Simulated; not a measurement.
# Changed inputs in constrained RPA: VS2 (1T sheet)

Aim: hold the target of a cRPA run on VS2 (1T sheet) and move one thing at a time.

Method: constrained RPA on LDA, plane waves, PAW.

Report form: the programs' logs are mostly left out.

## Step 1: The starting structure

The cell holds 3 atoms: 1 V and 2 S. Its edges and angles: a = 3.098 Å, b = 3.098 Å, c = 29.382 Å, α = 90.0°, β = 90.0°, γ = 120.0°. Vacuum lies along c.

The structure was relaxed with LDA. The structure was generated from a model, not taken from a measurement. The runs that relaxed it are not among those shown. The program's search for lower electronic states was switched off, so nothing shows that the state found is the lowest. The default PAW set here is soft_2. Its files were made with PBE. The Coulomb interaction is cut off across the vacuum.

## Step 2: Base: V t2g + anion p, bands v7 to c2, 6×6×1 mesh, medium accuracy

Constrained RPA screens the interaction with every transition except those inside the target bands, which a later many-body model would treat itself.

Input file input.yaml:

```yaml
crystal:
  lattice:
    - [0.0, 2.19068703, 2.19068703]
    - [2.19068703, -2.19068703, 0.0]
    - [16.96351674, 16.96351674, -16.96351674]
  atoms:
    - { symbol: V, position: [0.0, 0.0, 0.3197713847] }
    - { symbol: S, position: [0.3333333333, 0.6666666667, 0.3693915421] }
    - { symbol: S, position: [0.6666666667, 0.3333333333, 0.2701512273] }
  periodic: [true, true, false]
kpoints:
  mp_grid: { grid: [9, 9, 1] }
hamiltonian:
  xc: lda
scf:
  occupations: { method: gaussian, width: 0.08 }
  n_extra_bands: 19
  max_iter: 150
  lower_state_search: "off"
output:
  crpa:
    kmesh: [6, 6, 1]
    target_bands: [v7, c2]
    projections:
      - { species: V, l: d, shell: 3, orbitals: [dxz, dyz, dxy] }
      - { species: S, l: p, shell: 3 }
  local_orbitals:
    kmesh: [12, 12, 1]
    orbitals:
      - { species: V, l: d, shell: 3, orbitals: [dxz, dyz, dxy] }
      - { species: S, l: p, shell: 3 }
    window: { bands: [v7, c2] }
    seedname: lo
```

Started as:

```
$ dft run input.yaml --threads 8 --pin off --max-ram 14745MiB --backend cpu --events-out ev --progress --plain --runs-dir out
```

Run time: 93 s. Hardware: 8 threads of Arm Neoverse V2, shared host; peak memory 2.3 GiB.

This step gave:

| Quantity | Value |
| --- | --- |
| U | 5.047 eV |
| U prime (inter-orbital) | 4.059 eV |
| J | 0.4860 eV |
| bare V | 17.30 eV |
| bare J | 0.6225 eV |
| stated bound on U | 0.01797 eV |
| U over bare V | 0.2917 |
| electrons in the window | 13.00 |
| head of the constrained inverse dielectric matrix | 0.6693 |
| least eigenvalue of the projection's overlap | 0.3597 |
| target functions | 9 |
| bands in the sums | 30 |
| r.m.s. miss of the model bands | 0.001427 eV |
| width of the target bands | 8.196 eV |
| weight of the projected orbitals in the window | 0.9549 |

On the V t2g shell, screening brings the on-site interaction from 17.3 eV down to U = 5.05 eV.

## Step 3: Changed: 9×9×1 mesh

input.yaml: that of step 2 with these lines changed.

```diff
@@ -21,3 +21,3 @@
   crpa:
-    kmesh: [6, 6, 1]
+    kmesh: [9, 9, 1]
     target_bands: [v7, c2]
@@ -26,8 +26 @@
       - { species: S, l: p, shell: 3 }
-  local_orbitals:
-    kmesh: [12, 12, 1]
-    orbitals:
-      - { species: V, l: d, shell: 3, orbitals: [dxz, dyz, dxy] }
-      - { species: S, l: p, shell: 3 }
-    window: { bands: [v7, c2] }
-    seedname: lo
```

Run time: 6.4 min. Hardware: 8 threads; peak memory 2.4 GiB; 48 min of CPU time.

Numbers from this step:

```
U                                                 : 5.070 eV
U prime (inter-orbital)                           : 4.081 eV
J                                                 : 0.4868 eV
bare V                                            : 17.31 eV
bare J                                            : 0.6231 eV
stated bound on U                                 : 0.01816 eV
U over bare V                                     : 0.2929
electrons in the window                           : 13.00
head of the constrained inverse dielectric matrix : 0.6952
least eigenvalue of the projection's overlap      : 0.3597
target functions                                  : 9
bands in the sums                                 : 30
width of the target bands                         : 8.196 eV
weight of the projected orbitals in the window    : 0.9549
```

On the V t2g shell, screening brings the on-site interaction from 17.3 eV down to U = 5.07 eV.

## Step 4: Changed: accuracy low

input.yaml: that of step 3 with these lines changed.

```diff
@@ -21,3 +21,3 @@
   crpa:
-    kmesh: [9, 9, 1]
+    kmesh: [6, 6, 1]
     target_bands: [v7, c2]
@@ -26 +26,2 @@
       - { species: S, l: p, shell: 3 }
+    accuracy: low
```

Run time: 79 s. Hardware: 8 threads; peak memory 2.3 GiB.

This step gave:

- U: 5.025 eV
- U prime (inter-orbital): 4.040 eV
- J: 0.4846 eV
- bare V: 17.30 eV
- bare J: 0.6225 eV
- stated bound on U: 0.1039 eV
- U over bare V: 0.2904
- electrons in the window: 13.00
- head of the constrained inverse dielectric matrix: 0.6693
- least eigenvalue of the projection's overlap: 0.3597
- target functions: 9
- bands in the sums: 30
- width of the target bands: 8.196 eV
- weight of the projected orbitals in the window: 0.9549

On the V t2g shell, screening brings the on-site interaction from 17.3 eV down to U = 5.02 eV.

## Step 5: Changed: smooth pair densities

input.yaml: that of step 4 with these lines changed.

```diff
@@ -26,2 +26,2 @@
       - { species: S, l: p, shell: 3 }
-    accuracy: low
+    pair_densities: pseudo
```

Elapsed: 1.8 min, on 8 threads; peak memory 2.2 GiB.

This step gave:

```
U                                                 : 5.076 eV
U prime (inter-orbital)                           : 4.058 eV
J                                                 : 0.5014 eV
bare V                                            : 17.30 eV
bare J                                            : 0.6225 eV
stated bound on U                                 : 0.01071 eV
U over bare V                                     : 0.2934
electrons in the window                           : 13.00
head of the constrained inverse dielectric matrix : 0.6695
least eigenvalue of the projection's overlap      : 0.3597
target functions                                  : 9
bands in the sums                                 : 30
width of the target bands                         : 8.196 eV
weight of the projected orbitals in the window    : 0.9549
```

On the V t2g shell, screening brings the on-site interaction from 17.3 eV down to U = 5.08 eV.

## Step 6: Changed: orbitals of another atom

input.yaml: that of step 5 with these lines changed.

```diff
@@ -23,5 +23,2 @@
     target_bands: [v7, c2]
-    projections:
-      - { species: V, l: d, shell: 3, orbitals: [dxz, dyz, dxy] }
-      - { species: S, l: p, shell: 3 }
-    pair_densities: pseudo
+    projections: [{ species: S, l: p }]
```

Run time: 0.09 s. Hardware: 8 threads; peak memory 0.083 GiB.

The program refused the input before any cycle.

The program's message: “Error: invalid value for `output.crpa.projections`: 6 orbital(s) selected but the target window spans 9 band(s); name one orbital per band of it”

The fault put into this input: trial orbitals that do not match the target bands.

## Step 7: Changed: strain +1.5%

The cell differs from the one that the last finished run ended in (a 3.098 → 3.145 Å, b 3.098 → 3.145 Å).

input.yaml: that of step 6 with these lines changed.

```diff
@@ -2,4 +2,4 @@
   lattice:
-    - [0.0, 2.19068703, 2.19068703]
-    - [2.19068703, -2.19068703, 0.0]
+    - [0.0, 2.2235473354, 2.2235473354]
+    - [2.2235473354, -2.2235473354, 0.0]
     - [16.96351674, 16.96351674, -16.96351674]
@@ -23,2 +23,11 @@
     target_bands: [v7, c2]
-    projections: [{ species: S, l: p }]
+    projections:
+      - { species: V, l: d, shell: 3, orbitals: [dxz, dyz, dxy] }
+      - { species: S, l: p, shell: 3 }
+  local_orbitals:
+    kmesh: [12, 12, 1]
+    orbitals:
+      - { species: V, l: d, shell: 3, orbitals: [dxz, dyz, dxy] }
+      - { species: S, l: p, shell: 3 }
+    window: { bands: [v7, c2] }
+    seedname: lo
```

Run time: 1.7 min. Hardware: 8 threads; peak memory 2.3 GiB.

Numbers from this step:

```
U                                                 : 5.032 eV
U prime (inter-orbital)                           : 4.037 eV
J                                                 : 0.4902 eV
bare V                                            : 17.40 eV
bare J                                            : 0.6274 eV
stated bound on U                                 : 0.01810 eV
U over bare V                                     : 0.2893
electrons in the window                           : 13
head of the constrained inverse dielectric matrix : 0.6698
least eigenvalue of the projection's overlap      : 0.3674
target functions                                  : 9
bands in the sums                                 : 30
r.m.s. miss of the model bands                    : 0.001212 eV
width of the target bands                         : 7.854 eV
weight of the projected orbitals in the window    : 0.9560
```

On the V t2g shell, screening brings the on-site interaction from 17.4 eV down to U = 5.03 eV.

## Step 8: Changed: PBEsol

This step: constrained RPA on PBEsol, plane waves, PAW.

input.yaml, the sections that differ from step 7:

```yaml
crystal:
  lattice:
    - [0.0, 2.19068703, 2.19068703]
    - [2.19068703, -2.19068703, 0.0]
    - [16.96351674, 16.96351674, -16.96351674]
  atoms:
    - { symbol: V, position: [0.0, 0.0, 0.3197713847] }
    - { symbol: S, position: [0.3333333333, 0.6666666667, 0.3693915421] }
    - { symbol: S, position: [0.6666666667, 0.3333333333, 0.2701512273] }
  periodic: [true, true, false]
hamiltonian:
  xc: pbesol
output:
  crpa:
    kmesh: [6, 6, 1]
    target_bands: [v7, c2]
    projections:
      - { species: V, l: d, shell: 3, orbitals: [dxz, dyz, dxy] }
      - { species: S, l: p, shell: 3 }
# kpoints, scf: as in step 7
```

It took 91 s on 8 threads; peak memory 2.3 GiB.

Numbers from this step:

```yaml
u: 5.063 eV
u_prime_inter_orbital: 4.076 eV
j: 0.4852 eV
bare_v: 17.28 eV
bare_j: 0.6213 eV
stated_bound_on_u: 0.01788 eV
u_over_bare_v: 0.2931
electrons_in_the_window: 13.00
head_of_the_constrained_inverse_dielectric_matrix: 0.6712
least_eigenvalue_of_the_projection_s_overlap: 0.3604
target_functions: 9
bands_in_the_sums: 30
width_of_the_target_bands: 8.264 eV
weight_of_the_projected_orbitals_in_the_window: 0.9547
```

On the V t2g shell, screening brings the on-site interaction from 17.3 eV down to U = 5.06 eV.

## Step 9: Side by side

Times are wall times on 8 threads of Arm Neoverse V2, shared host, good to a factor of about two.

| run | bare V (eV) | U (eV) | J (eV) | bound on U (eV) | width (eV) | time |
| --- | --- | --- | --- | --- | --- | --- |
| target window | 17.30 | 5.047 | 0.486 | 0.0180 | 8.20 | 93 s |
| 9×9×1 mesh | 17.31 | 5.070 | 0.487 | 0.0182 | 8.20 | 6.4 min |
| accuracy low | 17.30 | 5.025 | 0.485 | 0.1039 | 8.20 | 79 s |
| smooth pair densities | 17.30 | 5.076 | 0.501 | 0.0107 | 8.20 | 1.8 min |
| strain +1.5% | 17.40 | 5.032 | 0.490 | 0.0181 | 7.85 | 1.7 min |
| PBEsol | 17.28 | 5.063 | 0.485 | 0.0179 | 8.26 | 91 s |

## Step 10: Results

- target window: U 5.05 eV, J 0.49 eV
- 9×9×1 mesh: U 5.07 eV, J 0.49 eV
- accuracy low: U 5.02 eV, J 0.48 eV
- smooth pair densities: U 5.08 eV, J 0.50 eV
- strain +1.5%: U 5.03 eV, J 0.49 eV
- PBEsol: U 5.06 eV, J 0.49 eV

In words: 9×9×1 mesh moves U by +0.02 eV (within the solver's bounds, for the mean over orbitals) at 4.1 times the time. Accuracy low moves U by −0.02 eV (within the solver's bounds, for the mean over orbitals). Smooth pair densities moves U by +0.03 eV. Strain +1.5% moves U by −0.01 eV (within the solver's bounds, for the mean over orbitals). PBEsol moves U by +0.02 eV (within the solver's bounds, for the mean over orbitals). The printed bound covers the solver alone, not the mesh. The parent state is non-magnetic and the interaction static (zero frequency); U depends on the window and the orbitals, so it belongs to this model alone. A window that holds the anion p bands defines a model with explicit ligands; its U belongs to that model and is not the U of DFT+U.

[Paths, hosts, dates, memory and timing lines, banners, echoed tables and standing remarks are left out of the program output.]

[Logs are printed without paths, hosts, clocks, repeated set-up lines and the standing remarks that a program may print on its own settings, such as how far it seeks lower states.]

[Runs of the session that timed out or met a known fault of the program may be left out.]

[Hosts, paths, dates, database ids (printed as entryN), source tags and the programs' standing remarks are cut or masked in the printed files.]
